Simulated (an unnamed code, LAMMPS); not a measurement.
# Glassy CaAl2Si2O8 (91 atoms): a short ab initio trajectory, part 2 of 2

Aim: follow glassy CaAl2Si2O8 (91 atoms) for a short time with forces from DFT, then look at structure and electrons in the last frame.

unnamed code; Kohn-Sham DFT, PBE, PAW (set soft_2), plane waves.

The cell: 14 Al, 7 Ca, 56 O and 14 Si. The quench rate of 10 K/ps far exceeds what a furnace or splat quench reaches. The starting topology of bonds comes from the classical model. Sampling is at Γ alone, for a cell whose shortest periodic width is 11 Å.

So far, density (g/cm³): step 5 (distances and neighbours late in the run) 2.71.

### Step 6. Single point at the last frame

The last frame is solved once more, with the analyses that the dynamics left out.

Contents of input.yaml:

```yaml
crystal:
  lattice:
    - [10.6093, 0.0, 0.0]
    - [0.0, 10.6093, 0.0]
    - [0.0, 0.0, 10.6093]
  atoms:
    - { symbol: Al, position: [0.86954, 0.97467, 0.86247] }
    - { symbol: Al, position: [0.92285, 0.76667, 0.35334] }
    - { symbol: Al, position: [0.07311, 0.1861, 0.78561] }
    - { symbol: Al, position: [0.8571, 0.28763, 0.13125] }
    - { symbol: Al, position: [0.15398, 0.29064, 0.04827] }
    - { symbol: Al, position: [0.29647, 0.01834, 0.8609] }
    - { symbol: Al, position: [0.80931, 0.47167, 0.3828] }
    - { symbol: Al, position: [0.4969, 0.7217, 0.204] }
    - { symbol: Al, position: [0.84532, 0.27746, 0.86129] }
    - { symbol: Al, position: [0.22455, 0.58121, 0.65702] }
    - { symbol: Al, position: [0.88465, 0.68878, 0.81947] }
    - { symbol: Al, position: [0.94094, 0.45884, 0.64516] }
    - { symbol: Al, position: [0.56556, 0.92771, 0.88221] }
    - { symbol: Al, position: [0.21739, 0.14616, 0.50051] }
    - { symbol: Ca, position: [0.62009, 0.12179, 0.6684] }
    - { symbol: Ca, position: [0.87593, 0.56433, 0.09105] }
    - { symbol: Ca, position: [0.41832, 0.87614, 0.59231] }
    - { symbol: Ca, position: [0.70354, 0.74589, 0.60975] }
    - { symbol: Ca, position: [0.28779, 0.48823, 0.22197] }
    - { symbol: Ca, position: [0.07117, 0.91069, 0.62906] }
    - { symbol: Ca, position: [0.32832, 0.99593, 0.25283] }
    - { symbol: O, position: [0.30261, 0.29809, 0.11778] }
    - { symbol: O, position: [0.15637, 0.04678, 0.7738] }
    - { symbol: O, position: [0.08193, 0.50562, 0.56831] }
    - { symbol: O, position: [0.57741, 0.83326, 0.29405] }
    - { symbol: O, position: [0.25902, 0.00382, 0.55099] }
    - { symbol: O, position: [0.85673, 0.58608, 0.68436] }
    - { symbol: O, position: [0.19303, 0.62046, 0.38182] }
    - { symbol: O, position: [0.82075, 0.13773, 0.59483] }
    - { symbol: O, position: [0.93367, 0.75302, 0.19178] }
    - { symbol: O, position: [0.93645, 0.59311, 0.38709] }
    - { symbol: O, position: [0.55731, 0.76078, 0.83898] }
    - { symbol: O, position: [0.57287, 0.64563, 0.07056] }
    - { symbol: O, position: [0.28064, 0.84804, 0.89553] }
    - { symbol: O, position: [0.34907, 0.24594, 0.51558] }
    - { symbol: O, position: [0.14, 0.86769, 0.11893] }
    - { symbol: O, position: [0.98165, 0.9871, 0.24096] }
    - { symbol: O, position: [0.16773, 0.25394, 0.8981] }
    - { symbol: O, position: [0.96822, 0.34489, 0.75754] }
    - { symbol: O, position: [0.24547, 0.63124, 0.0317] }
    - { symbol: O, position: [0.79148, 0.83281, 0.42601] }
    - { symbol: O, position: [0.10941, 0.39317, 0.33079] }
    - { symbol: O, position: [0.10699, 0.45027, 0.05074] }
    - { symbol: O, position: [0.70954, 0.98163, 0.8158] }
    - { symbol: O, position: [0.51703, 0.66616, 0.55483] }
    - { symbol: O, position: [0.44479, 0.00076, 0.77828] }
    - { symbol: O, position: [0.37059, 0.81252, 0.14213] }
    - { symbol: O, position: [0.49121, 0.28292, 0.95669] }
    - { symbol: O, position: [0.59516, 0.9671, 0.04676] }
    - { symbol: O, position: [0.90252, 0.84602, 0.7568] }
    - { symbol: O, position: [0.93388, 0.19123, 0.36833] }
    - { symbol: O, position: [0.32524, 0.47437, 0.58975] }
    - { symbol: O, position: [0.69321, 0.03823, 0.28786] }
    - { symbol: O, position: [0.60471, 0.9506, 0.5197] }
    - { symbol: O, position: [0.56232, 0.50861, 0.84909] }
    - { symbol: O, position: [0.87127, 0.37312, 0.51105] }
    - { symbol: O, position: [0.48768, 0.30838, 0.70286] }
    - { symbol: O, position: [0.23143, 0.7302, 0.59742] }
    - { symbol: O, position: [0.74362, 0.17147, 0.08828] }
    - { symbol: O, position: [0.34229, 0.08045, 0.00812] }
    - { symbol: O, position: [0.90761, 0.91741, 0.00774] }
    - { symbol: O, position: [0.68699, 0.28304, 0.80843] }
    - { symbol: O, position: [0.05669, 0.81603, 0.43879] }
    - { symbol: O, position: [0.18791, 0.5392, 0.8088] }
    - { symbol: O, position: [0.32001, 0.82361, 0.38542] }
    - { symbol: O, position: [0.53559, 0.42415, 0.47927] }
    - { symbol: O, position: [0.50157, 0.16363, 0.17721] }
    - { symbol: O, position: [0.46517, 0.58708, 0.30705] }
    - { symbol: O, position: [0.84097, 0.40957, 0.23894] }
    - { symbol: O, position: [0.7607, 0.64604, 0.91753] }
    - { symbol: O, position: [0.0683, 0.18997, 0.5741] }
    - { symbol: O, position: [0.00349, 0.6371, 0.93008] }
    - { symbol: O, position: [0.92614, 0.1337, 0.86116] }
    - { symbol: O, position: [0.16906, 0.10895, 0.33193] }
    - { symbol: O, position: [0.69293, 0.57788, 0.40153] }
    - { symbol: O, position: [0.86788, 0.37275, 0.9877] }
    - { symbol: O, position: [0.02074, 0.21967, 0.14943] }
    - { symbol: Si, position: [0.03175, 0.12778, 0.26798] }
    [... 7 atom lines left out ...]
    - { symbol: Si, position: [0.25625, 0.79172, 0.03434] }
    - { symbol: Si, position: [0.92242, 0.21824, 0.51439] }
    - { symbol: Si, position: [0.20112, 0.76428, 0.44567] }
    - { symbol: Si, position: [0.4219, 0.36332, 0.56477] }
    - { symbol: Si, position: [0.55805, 0.35444, 0.83518] }
    - { symbol: Si, position: [0.54224, 0.57255, 0.4372] }
kpoints:
  mp_grid: { grid: [1, 1, 1] }
hamiltonian:
  xc: pbe
scf:
  occupations: { method: fermi_dirac, width: 0.05 }
output:
  forces: true
  stress: true
  populations: true
  dos:
    method: { smearing: { sigma: 0.15 } }
    de: 0.1
    projected: { site_lists: { Al: [Al], Ca: [Ca], O: [O], Si: [Si] } }
  eigenvalues: true
  write_density: true
  write_potential: true
  volumetric_format: npy
```

On the command line:

```
> dft run input.yaml --threads 4 --pin off --max-ram 8192MiB --backend cpu --events-out ev --progress --plain --runs-dir out
```

It took 20 s on 4 threads of Arm Neoverse V1, shared host; peak memory 1.4 GiB.

The run gave:

```yaml
free_energy: -61037.3440 eV
free_energy_per_atom: -670.7400 eV/atom
scf_cycles: 9
pressure: 2.306 GPa
r_m_s_force_component: 0.8639 eV/Å
longest_force: 3.368 eV/Å
fermi_energy: 6.445 eV
spacing_of_highest_filled_and_lowest_empty_level: 3.108 eV
spilling_of_the_projection: 0.0121
```

Neighbours are counted within 2.49 Å (O-Al), 2.12 Å (O-Si), 2.98 Å (O-Ca), the cutoffs taken from the dynamics.

Length of the force by element and coordination:

| element | coordination | atoms | mean length of the force (eV/Å) | spread | least | most |
| --- | --- | --- | --- | --- | --- | --- |
| Al | all | 14 | 1.41 | 0.510 | 0.844 | 2.69 |
| Al | 4 | 13 | 1.39 | 0.521 | 0.844 | 2.69 |
| Al | 5 | 1 | 1.73 | 0 | 1.73 | 1.73 |
| Ca | all | 7 | 0.830 | 0.358 | 0.279 | 1.39 |
| Ca | 5 | 1 | 1.39 | 0 | 1.39 | 1.39 |
| Ca | 6 | 5 | 0.828 | 0.235 | 0.554 | 1.19 |
| Ca | 7 | 1 | 0.279 | 0 | 0.279 | 0.279 |
| O | all | 56 | 1.23 | 0.618 | 0.235 | 2.67 |
| O | 2 | 18 | 1.42 | 0.623 | 0.552 | 2.51 |
| O | 3 | 33 | 1.14 | 0.615 | 0.235 | 2.67 |
| O | 4 | 5 | 1.16 | 0.459 | 0.541 | 1.86 |
| Si | all | 14 | 1.94 | 0.736 | 0.695 | 3.37 |

Löwdin charges by element and coordination (they lack the spilled electrons, 0.067 e an atom on average):

| element | coordination | atoms | mean charge (e) | spread | least | most |
| --- | --- | --- | --- | --- | --- | --- |
| Al | all | 14 | 1.32 | 0.0398 | 1.25 | 1.39 |
| Al | 4 | 13 | 1.32 | 0.0413 | 1.25 | 1.39 |
| Al | 5 | 1 | 1.32 | 0 | 1.32 | 1.32 |
| Ca | all | 7 | 1.81 | 0.0194 | 1.77 | 1.84 |
| Ca | 5 | 1 | 1.82 | 0 | 1.82 | 1.82 |
| Ca | 6 | 5 | 1.81 | 0.022 | 1.77 | 1.84 |
| Ca | 7 | 1 | 1.81 | 0 | 1.81 | 1.81 |
| O | all | 56 | -0.87 | 0.0671 | -1.08 | -0.770 |
| O | 2 | 18 | -0.827 | 0.0452 | -0.935 | -0.770 |
| O | 3 | 33 | -0.881 | 0.0631 | -1.08 | -0.788 |
| O | 4 | 5 | -0.950 | 0.0525 | -1.03 | -0.878 |
| Si | all | 14 | 1.69 | 0.0422 | 1.61 | 1.75 |

Density of states as counts of states in windows of 1 eV (from the Fermi level), total and the larger projections:

| from (eV) | to (eV) | total | O p | Si p | Al p |
| --- | --- | --- | --- | --- | --- |
| -18 | -17 | 4.2 | 0.1 | 0.1 | 0.3 |
| -17 | -16 | 0.1 | 0.0 | 0.0 | 0.0 |
| -16 | -12 | 0.0 | 0.0 | 0.0 | 0.0 |
| -12 | -11 | 4.0 | 2.7 | 0.2 | 0.0 |
| -11 | -10 | 7.8 | 5.3 | 0.3 | 0.1 |
| -10 | -9 | 12.7 | 9.0 | 0.8 | 0.2 |
| -9 | -8 | 22.4 | 16.8 | 2.1 | 0.7 |
| -8 | -7 | 34.9 | 27.1 | 3.4 | 1.6 |
| -7 | -6 | 37.8 | 30.9 | 2.4 | 2.0 |
| -6 | -5 | 56.7 | 49.5 | 1.7 | 2.3 |
| -5 | -4 | 69.6 | 64.2 | 1.1 | 1.5 |
| -4 | -3 | 58.5 | 55.3 | 0.5 | 0.8 |
| -3 | -2 | 29.5 | 27.9 | 0.4 | 0.3 |
| -2 | -1 | 2.1 | 2.0 | 0.0 | 0.0 |
| -1 | 1 | 0.0 | 0.0 | 0.0 | 0.0 |
| 1 | 2 | 2.0 | 0.0 | 0.0 | 0.1 |
| 2 | 3 | 1.1 | 0.1 | 0.1 | 0.2 |
| 3 | 4 | 27.7 | 2.0 | 1.8 | 3.4 |
| 4 | 5 | 42.1 | 2.7 | 3.2 | 4.9 |

Between -26 and -18 eV lie 150 more states.

The levels nearest the highest filled one (over half full), pooled over k-points and spins:

| level less the highest filled one (eV) | occupation |
| --- | --- |
| -0.964 | 2 |
| -0.918 | 2 |
| -0.855 | 2 |
| -0.703 | 2 |
| -0.645 | 2 |
| 0 | 2 |
| 3.11 | 0 |
| 4.52 | 0 |
| 4.72 | 0 |
| 4.74 | 0 |
| 4.83 | 0 |
| 4.88 | 0 |

Valence density in the ac plane at fractional y = 0.578, with atoms of Al and Ca and O and Si within 0.2 Å of it. It is the smooth field of the valence electrons, not physical close to the nuclei.

Ten steps, logarithmic in the rise over the least value, from '_' (0.0 e/Å³) to '@' (6.7 e/Å³), each cell a mean:
```
**++==--::==++++==::..______..::--------::--====--::::::--++
##**++--::------::..________..::======----==++++==::..::==**
++++======++++--::__________..--++++++==--==++++==::..::--++
------==**####++--..________::==++**++--::::----::::....::--
....::==**%%%%**--..________..--====--::........::::::::....
____..--++##**++--..__________..::::....____..::==++++==::..
..__..::--====--::..________________________..==**%%%%**==::
......::::::......::....____________________::==##@@@@##++::
::::------::....::--::..............________..--**####**==::
::==++++==::::::------::....::----::..________..--====--::::
--==++++==::::::::::::....::--====--::..________............
::--====--::..............::--====----::::::::..____......::
--------------::..______..::--------==++****==--....--======
++==--==++****++::..____..------..--++##@@@@##==::--++##%%##
**==--++**%%%%**--......--++**++==--++##@@@@%%++----**@@@@%%
++----==++####++--....--**%%%%##++----++####++--::--++##%%##
::::..::--====--::..::==##@@@@%%++--::::----::......--====--
________....::::----::--++##%%**==::________________........
____________..--====::::--====--::..______________......____
____________..::----::................__________::======::__
__________..::::::::..______..::------::______::++##%%%%++::
..__......::======--..______..--++++==--..____--**@@@@@@##--
....::::--==**##**==::______..--++++++--......::++%%@@%%**--
----------++**##**==::______..::======--::..::::--++++++----
```
Columns run along a (10.6 Å), rows up along c (10.6 Å). Atoms in or near the plane, at fractional coordinates: Al at (0.22, 0.66), Ca at (0.88, 0.09), O at (0.86, 0.68), O at (0.94, 0.39), O at (0.47, 0.31), O at (0.69, 0.40), Si at (0.13, 0.94), Si at (0.54, 0.44).

Electrostatic potential energy in the ac plane at fractional y = 0.578, with atoms of Al and Ca and O and Si within 0.2 Å of it. With pseudopotentials it is smooth inside the atoms' cores, unlike the true potential.

Values in eV, 13 rows by 16 columns, each cell a mean:
```
 -6 -29 -41 -13   7  10  10   9   3 -15 -10   5   5   7   6   3
  3  -8 -20  -6   9  11  11  10   2 -12  -5   6   6   7   6   6
  9   8 -11 -20   7  10  10  11   9   6   8  10  10   7   4   7
  8   8  -1  -8  -5   5  10  11  11  11  10  10   8 -20 -14   7
  8   6  -6  -4  -8   3  10  11  11  11   9   9   8 -18 -12   6
  8   4   3  -4   0   8  11  10   7   8   8   9   9   9   8   8
  2  -3   3   7   9  10   9  -1 -26 -18   3   5   8   8   8   7
-11 -27 -13 -12   8  10   8  -8 -38 -31 -24 -34  -1   4 -17 -27
  1  -4  -3  -7   6   8   0 -30 -14   2   0  -6   5   4  -7 -13
  8   8   7   4  -1   1   1 -18  -1  10  10  10   8   6   7   8
  8   9   8   4  -2   0   6   8   9  10  10   9   5  -4  -6   3
  6   8   8   6   5   7   8   9   9   7  10   8  -1 -33 -39 -10
  5  -3  -9  -8  -6   9  10  10   8   3   6   8   4 -16 -21  -1
```
Columns run along a (10.6 Å; values clipped at the 3rd and 97th percentile), rows up along c (10.6 Å). Atoms in or near the plane, at fractional coordinates: Al at (0.22, 0.66), Ca at (0.88, 0.09), O at (0.86, 0.68), O at (0.94, 0.39), O at (0.47, 0.31), O at (0.69, 0.40), Si at (0.13, 0.94), Si at (0.54, 0.44).

Mean Löwdin charges: Al +1.32, Ca +1.81, O -0.87, Si +1.69 e (they miss 1.2 % of the electrons, so they add up to more than the cell's charge).

The surroundings of O46, which has 4 bonded neighbours where the commonest count for O is 3, nearest first, numbered as they follow in the input and with coordinates relative to it.

| atom | x | y | z | distance (Å) | bonds | Löwdin charge (e) | Fx | Fy | Fz (eV/Å) |
| --- | --- | --- | --- | --- | --- | --- | --- | --- | --- |
| O46 | 0.00 | 0.00 | 0.00 | 0.00 | 4 | -0.98 | 0.78 | -0.01 | 0.72 |
| Al6 | -1.57 | 0.19 | 0.88 | 1.81 | 4 | 1.31 | -0.22 | -0.96 | -0.92 |
| Al13 | 1.28 | -0.78 | 1.10 | 1.86 | 4 | 1.25 | 0.80 | 0.02 | 0.29 |
| Ca17 | -0.28 | -1.32 | -1.97 | 2.39 | 6 | 1.77 | -0.63 | -0.57 | -0.17 |
| Ca15 | 1.86 | 1.28 | -1.17 | 2.54 | 6 | 1.79 | 0.79 | -0.47 | -0.19 |
| O34 | -1.74 | -1.62 | 1.24 | 2.68 | 2 | -0.81 | -0.65 | 0.29 | 0.84 |
| O60 | -1.09 | 0.85 | 2.44 | 2.80 | 3 | -0.86 | -0.51 | -0.15 | 0.29 |
| O44 | 2.81 | -0.20 | 0.40 | 2.84 | 3 | -0.96 | -0.88 | 0.32 | -0.13 |
| O32 | 1.19 | -2.55 | 0.64 | 2.88 | 3 | -0.86 | -0.03 | 0.37 | 0.14 |
| O23 | -3.06 | 0.49 | -0.05 | 3.10 | 3 | -0.94 | 0.34 | -1.08 | 0.34 |
| O26 | -1.97 | 0.03 | -2.41 | 3.11 | 3 | -1.08 | -0.08 | -1.48 | 0.12 |
| O54 | 1.70 | -0.53 | -2.74 | 3.27 | 4 | -1.03 | -0.47 | 0.23 | 0.70 |
| O49 | 1.60 | -0.36 | 2.85 | 3.28 | 2 | -0.81 | -0.05 | 0.52 | 0.23 |
| O57 | 0.46 | 3.26 | -0.80 | 3.39 | 3 | -0.84 | -0.60 | 0.71 | -0.59 |

The column of bonds counts only the pairs O-Al within 2.49 Å, O-Si within 2.12 Å, O-Ca within 2.98 Å; other neighbours, such as metal atoms beside each other in a compound, aren't counted, and periodic images can show an atom twice.

### Step 7. Summary of results

- mean temperature, second half: 339.2 K
- temperature swing, second half: 22.64 K
- mean pressure, second half: 1.998 GPa
- free energy per atom: -670.7400 eV/atom
- pressure: 2.306 GPa
- r.m.s. force component: 0.8639 eV/Å
- gap (highest filled to lowest empty level): 3.108 eV
- wall time of the 3 DFT runs: 48 min

Over the second half of 354 fs the temperature averages 339 K with swings of 23 K r.m.s. The count of bonds goes from 154 in the first frame to 155 in the last, by one set of cutoffs: 1 pairs passed out of them and 2 came within. The run spans 0.35 ps, too short for its means to be equilibrium values. By these cutoffs 93 % of Al atoms have 4, 71 % of Ca atoms have 6, 59 % of O atoms have 3 and all Si atoms have 4 bonded neighbours. 77 % of the oxygens bridge two formers (Si and Al) and 11 % are non-bridging; 12 % join three. Filled and empty levels are parted by 3.11 eV (at Γ alone); a semilocal functional tends to put such gaps too low. In a disordered cell it changes from sample to sample, and tail or defect levels can set it.

Caveats: The network of bonds at the start is that of the classical potential that made the cell; in DFT 1 of its 154 bonded pairs passed out of the cutoffs and 2 came within them. The pressure of 2.3 GPa is that of one thermal frame at a volume set beforehand, without the kinetic term.

Calculation beside experiment:

| quantity | measured | this cell | difference | method of the measurement |
| --- | --- | --- | --- | --- |
| nearest Si–O distance | 1.6 Å | 1.64 Å | +2.5 % | high-energy XRD, PDF Gaussian fit |
| number of O about Si | 3.85 | 4 | +3.9 % | high-energy XRD, PDF Gaussian fit |
| nearest Al–O distance | 1.75 Å | 1.77 Å | +1.1 % | high-energy XRD, PDF Gaussian fit |
| number of O about Al | 4 | 4.07 | +1.8 % | high-energy XRD, PDF Gaussian fit |
| nearest Ca–O distance | 2.36 Å | 2.33 Å | -1.3 % | high-energy XRD, Gaussian fit to PDF |
| number of O about Ca | 5.2 | 6 | +15.4 % | high-energy XRD, Gaussian fit to PDF |

The cell differs from the measured distances by up to 2.5 % and neighbour counts by up to 15.4 %. Distances of this cell are positions of the first main peak of g(r), or bond means where the peak is narrow; means over all bonds within a cutoff lie farther out for broad shells. The network comes from the model that made the cell; in DFT 1 of its 154 bonded pairs passed out of the cutoffs and 2 came within them. Our coordination numbers hang on a cutoff, and experiments count neighbours in their own ways.

[Logs are printed without paths, hosts, clocks, repeated set-up lines and the standing remarks that a program may print on its own settings, such as how far it seeks lower states.]

[Hosts, paths, dates, database ids (printed as entryN), source tags and the programs' standing remarks are cut or masked in the printed files.]
